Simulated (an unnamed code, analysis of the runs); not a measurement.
# Scatterers in a linear Pb chain, part 4 of 4

Aim: how strongly do single defects scatter electrons in this chain?

unnamed code; DFT RPBE, plane waves, PAW; relaxation of a chain's period (the session's first sound run).

So far, transmission at the energy nearest the Fermi level, one spin: step 5 (the open system, defect one Pb replaced by Li) 0.411.

## Step 7: The open system, defect one atom moved sideways, not relaxed

This step: DFT RPBE, plane waves, PAW; transmission of a junction in a chain (unnamed code).

System of this step: linear Pb chain, one atom moved sideways, not relaxed. The cell holds 12 atoms: 12 Pb. Cell: a = 7.500 Å, b = 7.500 Å, c = 35.471 Å, α = 90.0°, β = 90.0°, γ = 90.0°. Regions: held atoms, 8 atoms (8 Pb); free atoms, 4 atoms (4 Pb). Vacuum lies along a and b. The structure's axis is c.

The transmission is computed for this geometry in the same way.

input.yaml

```yaml
crystal:
  lattice:
    - [7.5, 0.0, 0.0]
    - [0.0, 7.5, 0.0]
    - [0.0, 0.0, 35.471387501]
  atoms:
    - { symbol: Pb, position: [0.5, 0.5, 0.0] }
    - { symbol: Pb, position: [0.5, 0.5, 0.083333333] }
    - { symbol: Pb, position: [0.5, 0.5, 0.166666667] }
    - { symbol: Pb, position: [0.5, 0.5, 0.25] }
    - { symbol: Pb, position: [0.5, 0.5, 0.333333333] }
    - { symbol: Pb, position: [0.5, 0.5, 0.416666667] }
    - { symbol: Pb, position: [0.553333333, 0.5, 0.5] }
    - { symbol: Pb, position: [0.5, 0.5, 0.583333333] }
    - { symbol: Pb, position: [0.5, 0.5, 0.666666667] }
    - { symbol: Pb, position: [0.5, 0.5, 0.75] }
    - { symbol: Pb, position: [0.5, 0.5, 0.833333333] }
    - { symbol: Pb, position: [0.5, 0.5, 0.916666667] }
kpoints:
  mp_grid: { grid: [1, 1, 4] }
scf:
  occupations: { method: fermi_dirac, width: 0.05 }
hamiltonian:
  xc: rpbe
output:
  transmission:
    e_range: [-2, 2]
    de: 0.035
    kmesh: [1, 1]
    reduced_basis: true
    leads: [[11, 0]]
  dos: { projected: true, e_range: [-4, 3] }
  write_potential: true
  write_density: true
  volumetric_format: npy
```

Launch:

```sh
dft run input.yaml --threads 4 --pin off --max-ram 8192MiB --backend cpu --events-out ev --progress --plain --runs-dir out
```

Numbers of over 12 decimals in the logs are rounded to 6 here.

Output:

```text
[...]
Crystal: 12 atoms, lattice volume = 1995.266 Å³
Basis set: ecut = 420 eV, 39055 PW (Γ)
Bands: 101, of which v1, the nominal top of the filled ones, is band 84 counted from 1 (83 counted from 0)
Symmetry: 4 space group operations
[...]
k-points: 3 of 4
[...]
SCF iter   1: F=—  HF=-143046.400542 eV  |F-HF|=—  |Δ(HF+E_count)|=         —  Δρ=1.31e-3  dr2=7.27e-2  ethr=1.77e-3  ⟨swp⟩=6.3  Hψ=1129  notcnv=0
[...]
SCF iter   8: F=-143046.387473 eV  HF=-143046.387473 eV  |F-HF|=1.28e-9  |Δ(HF+E_count)|=   1.68e-7  Δρ=5.12e-7  dr2=8.35e-9  ethr=5.95e-11  ⟨swp⟩=10.3  Hψ=787  notcnv=0
SCF 1 converged in 8 iterations: F = -143046.387473 eV  dr2 = 8.35e-9
[...]
transmission: 45 of 270 steps passed
transmission: 90 of 270 steps passed
[...]
transmission: 270 of 270 steps passed
[...]
SCF converged after 8 iterations
Free energy (F): -143046.387473 eV
[...]
Internal energy: -143046.252050 eV  (E = F + TS)
E sigma→0 (E₀):  -143046.319761 eV
Entropy (-TS):   -0.135423 eV (-11.285 meV/atom)
Fermi energy:    -1.165843 eV
[...]
--- Band table (eV) ---
  k-point 0: bands = [... 80 lower, -1.6587, -1.2714, -1.2663, -1.2602, -1.2589, -0.6920, -0.6881, -0.6068, ... 13 higher]
  k-point 1: bands = [... 80 lower, -1.5821, -1.4122, -1.3871, -1.1225, -1.1169, -1.0870, -0.7894, -0.7597, ... 13 higher]
  k-point 2: bands = [... 80 lower, -1.5010, -1.4969, -1.4747, -1.4228, -0.9614, -0.9593, -0.9584, -0.9451, ... 13 higher]
--- Transmission ---
  basis      : 497 plane waves across, 45 finite elements along
  points     : 1, standing for a mesh of 1 x 1
[...]
filled         : 13.9 meV over the level at which it is neutral
    channels       : 3.000000e0 a spin
[...]
junction   : crystal 0 to crystal 0, 1.48 to 33.99 Å
    transmission   : 2.983973e0 a spin
[...]
conductance    : 4.1103e14 S/m² at 300 K (4.1103e14 on every other energy)
[...]
resistance     : 1.3028e-5 Ω µm² beyond half of each lead's own
```

Elapsed: 42 s, on 4 threads of Arm Neoverse V2, shared host; peak memory 2.5 GiB; 2.6 min of CPU time.

This step gave:

```yaml
energy_at_zero_smearing: -143046.3198 eV
transmission_at_the_energy_nearest_the_fermi_level_one_spin: 2.984
step_of_the_lead_s_hamiltonian: 5.4 meV
conductance_of_the_junction: 2.984 G₀
```

Transmission, one spin against energy, zero at the Fermi level:

energy (eV), transmission, one spin and a bar from the least value:
```
    -2.00       0.99 #
    -1.90       0.99 #
    -1.79       0.99 #
    -1.69       0.99 #
    -1.58       0.99 #
    -1.48       0.99 #
    -1.37       0.99 #
    -1.23       0.99 #
    -1.12       0.99 #
    -1.02       0.99 #
    -0.92       0.99 #
    -0.81       0.98 
    -0.70       0.95 
    -0.60       2.62 #########################
    -0.49       2.85 ############################
    -0.39       2.91 #############################
    -0.28       2.95 #############################
    -0.18       2.97 ##############################
    -0.07       2.98 ##############################
    -0.01       2.98 ##############################
     0.07       2.99 ##############################
     0.17       2.99 ##############################
     0.28       2.99 ##############################
     0.38       3.00 ##############################
     0.48       3.00 ##############################
     0.59       3.00 ##############################
     0.69       3.00 ##############################
     0.80       3.00 ##############################
     0.91       3.00 ##############################
     1.01       3.00 ##############################
     1.11       3.00 ##############################
     1.22       2.99 ##############################
     1.36       2.99 ##############################
     1.47       2.99 ##############################
     1.57       2.98 ##############################
     1.68       2.98 ##############################
     1.78       2.97 ##############################
     1.89       2.97 ##############################
     1.99       2.95 #############################
```

The open channels of the lead, one spin by energy, zero at the Fermi level:

energy (eV), open channels of the lead, one spin and a bar from the least value:
```
    -2.00       1.00 
    -1.90       1.00 
    -1.79       1.00 
    -1.69       1.00 
    -1.58       1.00 
    -1.48       1.00 
    -1.37       1.00 
    -1.23       1.00 
    -1.12       1.00 
    -1.02       1.00 
    -0.92       1.00 
    -0.81       1.00 
    -0.70       1.00 
    -0.60       3.00 ##############################
    -0.49       3.00 ##############################
    -0.39       3.00 ##############################
    -0.28       3.00 ##############################
    -0.18       3.00 ##############################
    -0.07       3.00 ##############################
    -0.01       3.00 ##############################
     0.07       3.00 ##############################
     0.17       3.00 ##############################
     0.28       3.00 ##############################
     0.38       3.00 ##############################
     0.48       3.00 ##############################
     0.59       3.00 ##############################
     0.69       3.00 ##############################
     0.80       3.00 ##############################
     0.91       3.00 ##############################
     1.01       3.00 ##############################
     1.11       3.00 ##############################
     1.22       3.00 ##############################
     1.36       3.00 ##############################
     1.47       3.00 ##############################
     1.57       3.00 ##############################
     1.68       3.00 ##############################
     1.78       3.00 ##############################
     1.89       3.00 ##############################
     1.99       3.00 ##############################
```

Projected DOS an atom over height of the atomic layer and energy from the Fermi level. Layers: Pb Pb Pb Pb Pb Pb Pb Pb Pb Pb Pb Pb (hydrogen named only where alone); broadened by a Gaussian of 0.15 eV, since few k-points sample the long cell.

Ten even steps from '_' (0.00 states/eV) to '@' (2.14 states/eV), each cell a mean:
```
========================
========================
========================
========================
++++++++++++++++++++++++
++++++++++******++++++++
**********######********
@@@@@@@@@@@@@@@@@@@@@@@@
@@@@@@@@@@%%%%%%@@@@@@@@
--::::::::::--::::::::::
....______......______..
____________..__________
____..................__
........................
::::..................::
..........______........
________________________
________________________
________________________
________________________
________________________
________________________
```
Columns: height of the atomic layer (Å) from 0 to 32.5; rows upwards: energy from the Fermi level (eV) from -3.98 to 1.47.

The conductance is 2.98 G₀, with 3 channels a spin open in the lead. The lead's Hamiltonian steps by 5.4 meV, which the program lets pass, though it counts in the error estimate.

## Step 8: Landauer integrals

This step: Landauer integrals over the computed T(E), interpolated linearly between its energies (analysis of the runs above).

This step gave:

| Item | Value |
| --- | --- |
| conductance at 300 K, interpolated from T(E) | 2.984 G₀ |
| thermopower at 300 K | -0.1367 μV/K |
| Lorenz number over L0 | 0.9991 |

T(E) held rigid; rough near sharp steps of T(E). Conductance at 300 K against shift of the leads' level:

```
shift of the leads' level (eV)  conductance at 300 K (G₀)
                          -1.6                      0.994
                          -1.4                      0.994
                          -1.2                      0.993
                          -1.0                      0.990
                          -0.8                      0.981
                          -0.6                       2.39
                          -0.4                       2.90
                          -0.2                       2.96
                           0.0                       2.98
                           0.2                       2.99
                           0.4                       3.00
                           0.6                       3.00
                           0.8                       3.00
                           1.0                       3.00
                           1.2                       2.99
                           1.4                       2.99
                           1.6                       2.98
```

T(E) held rigid; rough near sharp steps of T(E). Table of thermopower at 300 K by shift of the leads' level:

```
shift of the leads' level (eV)  thermopower at 300 K (μV/K)
                         -1.65                     -0.00202
                         -1.55                       0.0110
                         -1.40                       0.0294
                         -1.30                       0.0450
                         -1.20                       0.0685
                         -1.10                        0.109
                         -0.95                        0.272
                         -0.85                        0.202
                         -0.75                        -11.6
                         -0.65                        -56.3
                         -0.50                        -4.44
                         -0.40                        -1.33
                         -0.30                       -0.712
                         -0.15                       -0.312
                         -0.05                       -0.178
                          0.05                       -0.107
                          0.15                      -0.0743
                          0.30                      -0.0533
                          0.40                      -0.0419
                          0.50                      -0.0295
                          0.65                      -0.0123
                          0.75                     -0.00247
                          0.85                      0.00698
                          0.95                       0.0172
                          1.10                       0.0588
                          1.20                       0.0436
                          1.30                       0.0507
                          1.40                       0.0742
                          1.55                       0.0933
                          1.65                        0.112
```

The two levels move by half the bias each and T(E) is held rigid. Current from the zero-bias T(E) against bias:

```
bias (V)  current from the zero-bias T(E) (μA)
   0.000                                     0
   0.100                                  23.1
   0.200                                  46.2
   0.300                                  69.3
   0.400                                  92.4
   0.500                                   115
   0.600                                   138
   0.700                                   161
   0.800                                   184
   0.900                                   207
   1.000                                   230
   1.100                                   252
   1.200                                   274
   1.300                                   293
   1.400                                   310
   1.500                                   326
   1.600                                   342
   1.700                                   357
   1.800                                   372
   1.900                                   388
   2.000                                   403
```

The thermopower is -0.137 μV/K. The Lorenz ratio is 1.00, where the Wiedemann-Franz law gives 1. Moving the level by up to 0.1 eV either way gives -0.24 to -0.087 μV/K.

## Step 9: Outcome

```
conductance of the perfect wire                   : 3.00 G₀
conductance, one Pb replaced by Li                : 0.402 G₀
thermopower, one Pb replaced by Li                : 2.56 μV/K
conductance, one atom moved sideways, not relaxed : 2.98 G₀
thermopower, one atom moved sideways, not relaxed : -0.137 μV/K
```

**Reading.** The lowest conductance comes with one Pb replaced by Li (0.402 G₀) and the highest with one atom moved sideways, not relaxed (2.98 G₀). With one Pb replaced by Li, 13 % of the conductance of that run's own lead (3.00 G₀) is left, so it blocks most of the current. With one atom moved sideways, not relaxed, 99 % of the conductance of that run's own lead (3.00 G₀) is left, so it scatters little at the Fermi level. Transport is coherent and elastic here: the atoms are frozen, so scattering by vibrations plays no part. Spin-orbit coupling is left out, which matters for the bands of heavy atoms. In 1 run the program finds the step of the lead's Hamiltonian too large, so longer leads may change the transmission. One term of the program's error estimate for a conductance, of a junction or of the perfect wire, reaches 15 % in this session. A cell with an odd number of electrons ran without spin; a level of the scatterer near the Fermi level could split if spin were allowed. The lead's cell of one atom keeps the chain straight and evenly spaced; a zigzag or dimerised form may lie lower.

[Logs are printed without paths, hosts, clocks, repeated set-up lines and the standing remarks that a program may print on its own settings, such as how far it seeks lower states.]

[Hosts, paths, dates, database ids (printed as entryN), source tags and the programs' standing remarks are cut or masked in the printed files.]
